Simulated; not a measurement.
# MgI2/MgI2 (1T bilayer): band edges against the vacuum level

How far do hybrids and GW move each band edge of MgI2/MgI2 (1T bilayer) on an absolute scale?

Main program and level: unnamed code; density functionals and G0W0, plane waves, PAW, Coulomb interaction cut off across the vacuum.

### Step 1. The structure

The cell holds 6 atoms: 2 Mg and 4 I. Cell: a = 4.129 Å, b = 4.129 Å, c = 43.600 Å, α = 90.0°, β = 90.0°, γ = 120.0°. It derives from I2Mg1. Regions: layer 1 (MgI2), 3 atoms (1 Mg and 2 I); layer 2 (MgI2), 3 atoms (1 Mg and 2 I). Vacuum lies along c.

The structure was relaxed with PBE-D3(BJ). In the band run's own cell and settings the largest force is 0.10 eV/Å. The runs that relaxed it are not among those shown. Spin-orbit coupling is left out unless a step names it. The default PAW set here is soft_2. Its files were made with PBE. The Coulomb interaction is cut off across the vacuum.

### Step 2. PBE, 6×6×1 mesh

Levels along a band path, at the cheap level, show where the edges lie and whether the meshes to come will hold them.

This step: DFT, PBE, plane waves, PAW.

Contents of input.yaml:

```yaml
crystal:
  lattice:
    - [4.1287607801, 0.0, 0.0]
    - [-2.06438039, 3.5756117217, 0.0]
    - [0.0, 0.0, 43.6]
  atoms:
    - { symbol: Mg, position: [0.0, 0.0, 0.4215036239] }
    - { symbol: I, position: [0.3333333333, 0.6666666667, 0.4599560001] }
    - { symbol: I, position: [0.6666666667, 0.3333333333, 0.3829690009] }
    - { symbol: Mg, position: [0.3333333333, 0.6666666667, 0.5785012685] }
    - { symbol: I, position: [0.0, 0.0, 0.6170309991] }
    - { symbol: I, position: [0.6666666667, 0.3333333333, 0.540040629] }
  periodic: [true, true, false]
kpoints:
  mp_grid: { grid: [6, 6, 1] }
  band_path:
    path:
      - [0, 0, 0]
      - [0.5, 0, 0]
      - [0.3333333333333, 0.3333333333333, 0]
      - [0, 0, 0]
    npoints: 10
hamiltonian:
  xc: pbe
scf:
  occupations: { method: fermi_dirac, width: 0.02 }
  n_extra_bands: 6
output:
  eigenvalues: true
  forces: true
  stress: true
  write_density: true
  write_potential: true
  elf: true
  volumetric_format: npy
```

Launch:

```
dft run input.yaml --threads 4 --pin off --max-ram 17510MiB --backend cpu --events-out ev --progress --plain --runs-dir out
```

Numbers of over 12 decimals in the logs are rounded to 6 here.

The log of the run:

```text
scf.n_extra_bands = 6 over 44 filled bands (N_el = 88.0): the run solves 50 bands
Engine: dft, aarch64-unknown-linux-gnu
Pseudopotentials: kind: paw
Pseudopotential: Mg, paw, valence charge 10, recommended cutoff 420 eV (normal), Mg.paw
Pseudopotential: I, paw, valence charge 17, recommended cutoff 420 eV (normal), I.paw
Functional definition: PBE
  parameter kappa = 0.804
  parameter beta = 0.066725
  exchange = pbe_x(kappa = kappa, mu = beta*pi^2/3)
  correlation = pbe_c(beta = beta)
Crystal: 6 atoms, lattice volume = 643.660 Å³
Basis set: ecut = 420 eV, 12409 PW (Γ), exchange–correlation on 60×60×600 points (8 copies of the dense FFT grid, shifted against one another)
Bands: 50, of which v1, the nominal top of the filled ones, is band 44 counted from 1 (43 counted from 0)
Symmetry: 6 space group operations
Space group: P3m1 (ITA 156), of the structure as read, at distance tolerance 8.6e-5 Å
k-points: 7 of 36 (time reversal used)
Non-local potential: Mg, projectors of the file, l = 0: 3, l = 1: 2, l = 2: 1
Non-local potential: I, projectors of the file, l = 0: 2, l = 1: 2, l = 2: 2, l = 3: 2
PAW form: soft (Blöchl's): semilocal exchange-correlation on the pseudo side does not see the compensation charge
PAW one-centre angular grid: Mg, 110 points (default); XC on 64 Gauss nodes
PAW one-centre angular grid: I, 590 points (default); XC on 64 Gauss nodes
Initial density: superposition of atomic densities (neutral atoms: chi_scale 0, normalization atom), corrected by the library's trained network
Initial wavefunctions: pseudopotential atomic-orbital guess
Functional: x = pbe(κ = 0.804, μ = 0.219515), c = pbe(β = 0.066725)
SCF iter   1: F=—  HF=-33905.568697 eV  |F-HF|=—  |Δ(HF+E_count)|=         —  Δρ=5.10e-4  dr2=5.08e-3  ethr=1.77e-3  ⟨swp⟩=23.9  Hψ=2459  notcnv=0
preconditioner: auto → Resta (q_TF=auto, 1.958 Å⁻¹)  ε∞=1.8  [insulator: Δε(μ)=3.527 eV  Ē_g=9.455 eV  σ=0.020 eV  W_gap=1.00  n_scr=92 (ndim 8)  ℏωp=8.3 eV  f_vac=0.681  D(μ)=0.00/eV (n_scr^D=0)  ε∞_Penn≈1.8  vacuum switching on, ρ_ref=6.5e-3 e/Å³]
SCF iter   2: F=—  HF=-33905.565332 eV  |F-HF|=—  |Δ(HF+E_count)|=   3.37e-3  Δρ=2.86e-4  dr2=9.50e-4  ethr=5.77e-6  ⟨swp⟩=4.3  Hψ=945  notcnv=0  defer=10
SCF iter   3: F=—  HF=-33905.565517 eV  |F-HF|=—  |Δ(HF+E_count)|=   1.85e-4  Δρ=1.30e-4  dr2=2.31e-4  ethr=1.08e-6  ⟨swp⟩=3.0  Hψ=525  notcnv=0  defer=10
SCF iter   4: F=—  HF=-33905.565651 eV  |F-HF|=—  |Δ(HF+E_count)|=   1.34e-4  Δρ=4.70e-5  dr2=2.97e-5  ethr=2.63e-7  ⟨swp⟩=3.1  Hψ=506  notcnv=0  defer=10
SCF iter   5: F=—  HF=-33905.565622 eV  |F-HF|=—  |Δ(HF+E_count)|=   2.86e-5  Δρ=1.67e-5  dr2=1.77e-6  ethr=3.38e-8  ⟨swp⟩=2.6  Hψ=470  notcnv=0  defer=10
SCF iter   6: F=—  HF=-33905.565626 eV  |F-HF|=—  |Δ(HF+E_count)|=   3.74e-6  Δρ=4.95e-6  dr2=3.14e-7  ethr=2.01e-9  ⟨swp⟩=3.0  Hψ=662  notcnv=0  defer=10
SCF iter   7: F=-33905.565627 eV  HF=-33905.565626 eV  |F-HF|=1.91e-7  |Δ(HF+E_count)|=   1.52e-7  Δρ=2.11e-6  dr2=6.64e-8  ethr=1.14e-10  ⟨swp⟩=27.4  Hψ=3428  notcnv=0
SCF 1 converged in 7 iterations: F = -33905.565627 eV  dr2 = 6.64e-8
[...]
NSCF: frozen V_eff on 31 k-points
WARN: The input density's exchange-correlation potential varies sharply where the density is thin. Do not read a vacuum level from v_tot or v_xc, or from such a field of the output density. On a cell that repeats whose density bears no net charge and no dipole along the vacuum's axis use v_es (v_loc + v_h of the components); under efield.dipole_correction with no amplitude use v_es + v_field, which holds any external [...]
SCF converged after 7 iterations
Free energy (F): -33905.565627 eV
Harris-Foulkes:  -33905.565626 eV  (|F-HF|=1.91e-7)
Internal energy: -33905.565627 eV  (E = F + TS)
E sigma→0 (E₀):  -33905.565627 eV
Fermi energy:    -4.556979 eV
--- Per-component energies (eV) ---
  E_band       = -3232.809703
  E_kinetic    = 908.168304
  E_local      = -323194.769039  (includes V_loc(G=0)·N_el)
  E_nonlocal   = -171.205424
  E_hartree    = 160771.090695
  E_xc         = -570.587578
  E_vxc        = -589.711895  (∫ρ·V_xc dr)
  E_paw        = -19852.594283  (= ΣΔE_a)
  E_vpaw       = -1727.506830  (= ΣTr[D̂ρ^β])
  E_aug_tail   = -0.000062  (compensation charges beyond the density's cutoff)
  E_ewald      = 148204.331760
  E_smearing   = -0.000000  (= −TS)
  E_closure    = 0.000000  (closes the sum)
  Σ components = -33905.565627   (vs F -33905.565627, Δ=0.00e0)
--- Forces (eV/Å), atoms counted from 1 ---
  atom   1  Mg     0.00000000     0.00000000    -0.02614364
  atom   2  I     -0.00000000     0.00000000    -0.00669353
  atom   3  I      0.00000000    -0.00000000    -0.10265195
  atom   4  Mg     0.00000000     0.00000000     0.02658077
  atom   5  I      0.00000000     0.00000000     0.10239304
  atom   6  I     -0.00000000     0.00000000     0.00648499
  max |Σ_I F_I| component: 3.03e-5 eV/Å
--- 2D stress c σ (N/m, compression-positive) ---
        1.945622      -0.000000       0.000000
       -0.000000       1.945622       0.000000
        0.000000       0.000000       0.000000
  P = ½ c Tr σ = 1.9456 N/m
--- Band table (eV; the first three rows and the last of 7) ---
  k-point 0: bands = [... 40 lower, -6.3805, -6.3805, -6.3266, -6.3266, -2.3708, -1.8828 (-1.8828°), -1.4303 (-1.4303°), -1.3668 (-1.3668°), ... 2 higher]
  k-point 1: bands = [... 40 lower, -6.8930, -6.6035, -6.4892, -6.4053, -1.6279 (-1.6279°), -1.5064 (-1.5064°), -0.8404 (-0.8404°), -0.7248 (-0.7249°), ... 2 higher]
  k-point 2: bands = [... 40 lower, -7.0810, -6.8005, -6.7602, -6.6448, -2.3233, -2.2038, -0.9825, -0.7619, ... 2 higher]
  k-point 6: bands = [... 40 lower, -7.3516, -7.1720, -7.1646, -6.9946, -1.9716, -1.9145, -0.2631, 0.0122, ... 2 higher]
  ° read free of the cell's end (the report's vacuum.weakly_bound_levels)
```

Wall time 22 s (4 threads of Arm Neoverse V1, shared host); peak memory 1.4 GiB.

This step gave:

- filled bands: 44
- gap: 3.545 eV
- valence top at: Γ
- conduction bottom at: M
- least direct gap: 3.956 eV
- cell height: 43.60 Å
- thickness between outer atoms: 10.21 Å
- ionisation potential (top face): 6.324 eV
- electron affinity (top face): 2.779 eV

The gap is indirect, with the least direct gap 0.41 eV higher.

The planar mean of the electrostatic potential energy oscillates, so the rows of the table below give means over windows of 1 Å about each position, cut where the curve ends. Its maxima inside the range that stand out by 2 % of the span (Å: eV): -4.1: -7.08, -2.8: -7.10, 0.0: -0.623, 2.8: -7.10, 4.1: -7.08. Its minima: -4.5: -7.89, -3.5: -11.0, -2.3: -7.93, 2.3: -7.93, 3.5: -11.0, 4.5: -7.90.

The planar mean of the electrostatic potential energy by height above the sheet's middle; means over each step:

| height above the sheet's middle (Å) | planar mean of the electrostatic potential energy (eV) |
| --- | --- |
| -12 | 0.00264 |
| -11 | 0.00264 |
| -10 | 0.00263 |
| -9 | 0.00200 |
| -8 | -0.0115 |
| -7 | -0.280 |
| -6 | -3.81 |
| -5 | -6.93 |
| -4 | -8.29 |
| -3 | -8.81 |
| -2 | -7.15 |
| -1 | -4.68 |
| 0 | -0.910 |
| 1 | -4.68 |
| 2 | -7.15 |
| 3 | -8.81 |
| 4 | -8.30 |
| 5 | -6.94 |
| 6 | -3.81 |
| 7 | -0.286 |
| 8 | -0.0168 |
| 9 | -0.00328 |
| 10 | -0.00265 |
| 11 | -0.00264 |
| 12 | -0.00265 |

### Step 3. HSE06, 3×3×1 mesh

HSE06 mixes in a quarter of exact exchange at short range. Exchange couples all pairs of k points, which makes a full band path dear, so levels are read on the mesh and at chosen points.

This step: DFT, HSE06, plane waves, PAW.

input.yaml, as its differences from that of step 2:

```diff
@@ -14,14 +14,10 @@
 kpoints:
-  mp_grid: { grid: [6, 6, 1] }
+  mp_grid: { grid: [3, 3, 1] }
   band_path:
-    path:
-      - [0, 0, 0]
-      - [0.5, 0, 0]
-      - [0.3333333333333, 0.3333333333333, 0]
-      - [0, 0, 0]
-    npoints: 10
+    path: [[0.0, 0.0, 0.0], [0.5, 0.0, 0.0], [0.3333333333, 0.3333333333, 0.0]]
+    npoints: 1
 hamiltonian:
-  xc: pbe
+  xc: hse06
 scf:
-  occupations: { method: fermi_dirac, width: 0.02 }
+  occupations: { method: fixed }
   n_extra_bands: 6
@@ -29,4 +25,2 @@
   eigenvalues: true
-  forces: true
-  stress: true
   write_density: true
```

The log of the run:

```text
[...]
davidson cushion auto → on  (no smearing: the cushion is to keep the highest requested band from converging to the state above it; pin scf.eigensolver.cushion to override)
Crystal: 6 atoms, lattice volume = 643.660 Å³
Basis set: ecut = 420 eV, 12409 PW (Γ)
Bands: 50, of which v1, the nominal top of the filled ones, is band 44 counted from 1 (43 counted from 0)
Symmetry: 6 space group operations
[...]
k-points: 3 of 9 (time reversal used)
[...]
SCF iter   1: F=—  HF=-33905.277369 eV  |F-HF|=—  |Δ(HF+E_count)|=         —  Δρ=5.13e-4  dr2=4.80e-3  ethr=1.77e-3  ⟨swp⟩=12.7  Hψ=685  notcnv=0
[...]
SCF iter   3: F=-33905.279631 eV  HF=-33905.280247 eV  |F-HF|=6.16e-4  |Δ(HF+E_count)|=   4.72e-4  Δρ=2.01e-4  dr2=1.11e-3  ethr=5.45e-6  ⟨swp⟩=5.0  Hψ=393  notcnv=0
SCF 1 stopped early in 3 iterations: F = -33905.279631 eV  dr2 = 1.11e-3
[...]
hybrid SCF converged: 2 outer / 11 inner (+3 warm-up), last move |dexx| = 6.82e-7 eV, tail = 1.79e-7 eV
Stability not checked: this state was not tested for a lower state beside it, because the functional holds exact exchange (a hybrid, or Hartree-Fock), whose exchange loop this test does not read (fock_operator; see scf.lower_state_search)
Free energy (F): -33925.135667 eV
Frozen-core exchange: fock
[...]
Internal energy: -33925.135667 eV  (E = F + TS)
E sigma→0 (E₀):  -33925.135667 eV
Fermi energy:    -6.979285 eV
[...]
--- Band table (eV) ---
  k-point 0: bands = [... 40 lower, -7.0383, -7.0383, -6.9793, -6.9793, -1.9793, -1.4892, -1.0817, -1.0089, ... 2 higher]
  k-point 1: bands = [... 40 lower, -7.7766, -7.4726, -7.4412, -7.3172, -1.9898, -1.8704, -0.6623, -0.4405, ... 2 higher]
  k-point 2: bands = [... 40 lower, -8.0654, -7.8748, -7.8632, -7.6835, -1.6321, -1.5648, 0.0895, 0.3808, ... 2 higher]
  the weakly bound empty levels are not read free of the cell's end (exact_exchange)
```

Wall time 2.1 min (4 threads); peak memory 5 GiB.

This step gave:

```
gap                             : 4.500 eV
valence top at                  : Γ
conduction bottom at            : M
least direct gap                : 4.972 eV
cell height                     : 43.60 Å
thickness between outer atoms   : 10.21 Å
ionisation potential (top face) : 6.976 eV
electron affinity (top face)    : 2.476 eV
exact-exchange fraction         : 0.25
```

The gap stands +0.96 eV against PBE.

### Step 4. G0W0@PBE, 427 bands, 3×3×1 mesh

G0W0 replaces the xc potential by the self-energy, built once from these orbitals. Only a window of levels is corrected, while the sums run over the empty bands that the input names.

This step: G0W0 on PBE, plane waves, PAW.

input.yaml, as its differences from that of step 3:

```diff
@@ -15,15 +15,11 @@
   mp_grid: { grid: [3, 3, 1] }
-  band_path:
-    path: [[0.0, 0.0, 0.0], [0.5, 0.0, 0.0], [0.3333333333, 0.3333333333, 0.0]]
-    npoints: 1
 hamiltonian:
-  xc: hse06
+  xc: pbe
 scf:
   occupations: { method: fixed }
-  n_extra_bands: 6
-output:
-  eigenvalues: true
-  write_density: true
-  write_potential: true
-  elf: true
-  volumetric_format: npy
+gw:
+  n_empty_bands: 383
+  ecut_chi: 41
+  qp_bands: [v2, c2]
+  qp_kpoints: band_edges
+  screening: { model: contour_deformation }
```

The log of the run:

```text
[...]
Crystal: 6 atoms, lattice volume = 643.660 Å³
Basis set: ecut = 420 eV, 12409 PW (Γ)
Bands: 53, of which v1, the nominal top of the filled ones, is band 44 counted from 1 (43 counted from 0)
Symmetry: 6 space group operations
[...]
k-points: 3 of 9 (time reversal used)
[...]
1    45     -2.3105    -6.4258    -3.2878   -10.5927  0.8075    -1.4209    -1.4316  root
     1    46     -2.1901    -6.3069    -3.3204   -10.5162  0.8068    -1.2900    -1.3012  root
     2    43     -7.1327   -16.9568     2.1541   -13.9760  0.7874    -7.9706    -7.9595  root
     2    44     -6.9625   -17.1378     2.1102   -14.2231  0.7890    -7.7773    -7.7669  root
     2    45     -1.9585    -6.7923    -3.2040   -10.8966  0.8072    -1.0468    -1.0582  root
     2    46     -1.9035    -7.0071    -3.2213   -11.1626  0.8060    -0.9569    -0.9693  root
[key lines of the parts left out:]
SCF converged after 8 iterations
Free energy (F): -33905.282278 eV
Fermi energy:    -6.294133 eV
```

Run time: 2.1 min. Hardware: 4 threads; peak memory 4.3 GiB; 7.8 min of CPU time.

Numbers from this step:

| Quantity | Value |
| --- | --- |
| bands summed | 427 |
| plane waves in the screening matrix | 381 |
| G0W0 gap on the mesh | 5.506 eV |
| k of the valence top | 0, 0, 0 |
| k of the conduction bottom | 0, 0, 0 |
| starting gap on the mesh | 3.943 eV |
| least direct G0W0 gap on the computed points | 5.506 eV |

The gap on the mesh goes from 3.94 eV to 5.51 eV, a correction of +1.56 eV. Between the two edge states, bare exchange in place of the xc potential would open the gap by 6.93 eV, and correlation takes back 5.37 eV. The start differs from the 3.54 eV found before because this mesh misses an edge.

### Step 5. G0W0@PBE, 993 bands, 3×3×1 mesh

Bands and screening cutoff are moved together, since each hides the error of the other.

input.yaml, as its differences from that of step 4:

```diff
@@ -19,5 +19,6 @@
   occupations: { method: fixed }
+  convergence: { dr2_threshold: 1.0e-10 }
 gw:
-  n_empty_bands: 383
-  ecut_chi: 41
+  n_empty_bands: 949
+  ecut_chi: 75.0
   qp_bands: [v2, c2]
```

The log of the run:

```text
[...]
Crystal: 6 atoms, lattice volume = 643.660 Å³
Basis set: ecut = 420 eV, 12409 PW (Γ)
Bands: 53, of which v1, the nominal top of the filled ones, is band 44 counted from 1 (43 counted from 0)
Symmetry: 6 space group operations
[...]
k-points: 3 of 9 (time reversal used)
[...]
1    45     -2.3106    -6.4259    -3.4771   -10.5927  0.8061    -1.6146    -1.6209  root
     1    46     -2.1901    -6.3068    -3.5081   -10.5162  0.8055    -1.4822    -1.4889  root
     2    43     -7.1329   -16.9568     1.8604   -13.9760  0.7822    -8.2743    -8.2532  root
     2    44     -6.9626   -17.1378     1.8057   -14.2231  0.7836    -8.0920    -8.0715  root
     2    45     -1.9587    -6.7923    -3.4126   -10.8967  0.8053    -1.2605    -1.2669  root
     2    46     -1.9035    -7.0071    -3.4365   -11.1626  0.8041    -1.1775    -1.1845  root
[key lines of the parts left out:]
SCF converged after 11 iterations
Free energy (F): -33905.282278 eV
Fermi energy:    -6.294252 eV
```

The job ended after 12 min (4 threads; peak memory 13 GiB; 45 min of CPU time).

Numbers from this step:

- bands summed: 993
- plane waves in the screening matrix: 895
- G0W0 gap on the mesh: 5.698 eV
- k of the valence top: 0, 0, 0
- k of the conduction bottom: 0, 0, 0
- starting gap on the mesh: 3.943 eV
- least direct G0W0 gap on the computed points: 5.698 eV

Against the run with 3×3×1 mesh, 383 empty bands, screening to 41 eV, the gap moves by +0.19 eV.

### Step 6. Edges on one scale

Energies in eV below the vacuum level of the top face. Times are wall times on 4 threads of Arm Neoverse V1, shared host, good to a factor of about two.

| level | mesh | ionisation potential | electron affinity | difference | time |
| --- | --- | --- | --- | --- | --- |
| PBE | 6×6×1 | 6.32 | 2.78 | 3.54 | 22 s |
| HSE06 | 3×3×1 | 6.98 | 2.48 | 4.50 | 2.1 min |
| G0W0@PBE, 427 bands | 3×3×1 | 7.05 | 1.54 | 5.51 | 2.1 min |
| G0W0@PBE, 993 bands | 3×3×1 | 7.39 | 1.69 | 5.70 | 12 min |

### Step 7. Results

- PBE: IP 6.32 eV, EA 2.78 eV
- HSE06: IP 6.98 eV, EA 2.48 eV
- G0W0@PBE, 993 bands (short of the band limit): IP 7.39 eV, EA 1.69 eV
- estimated G0W0 limit: IP 7.65 eV, EA 1.80 eV
- known limits: not at the basis limit; coarse mesh for a sheet; no spin-orbit coupling

What this shows: From 427 to 993 bands the ionisation potential grows by +0.34 eV while the gap changes by +0.19 eV. A line in one over the bands estimates limits of 7.65 eV and 1.80 eV. The 3×3×1 mesh misses a band edge: over a band path and the mesh of a run apart the PBE gap is 3.54 eV, so the G0W0 gap over the zone may lie about 0.40 eV below its value on the mesh. Absolute G0W0 levels, the valence edge above all, usually converge more slowly with bands than the gap, and all values hold for this one mesh. The mesh in the plane is coarse for a sheet; gap and any exciton binding can still move on denser ones. The many-body steps are scalar-relativistic: spin-orbit coupling is not in them.

[Paths, hosts, dates, memory and timing lines, banners, echoed tables and standing remarks are left out of the program output.]

[Logs are printed without paths, hosts, clocks, repeated set-up lines and the standing remarks that a program may print on its own settings, such as how far it seeks lower states.]

[Runs of the session that timed out or met a known fault of the program may be left out.]

[Cells called generated may have been cut or substituted from an entry of the Crystallography Open Database or the Materials Project.]

[Hosts, paths, dates, database ids (printed as entryN), source tags and the programs' standing remarks are cut or masked in the printed files.]
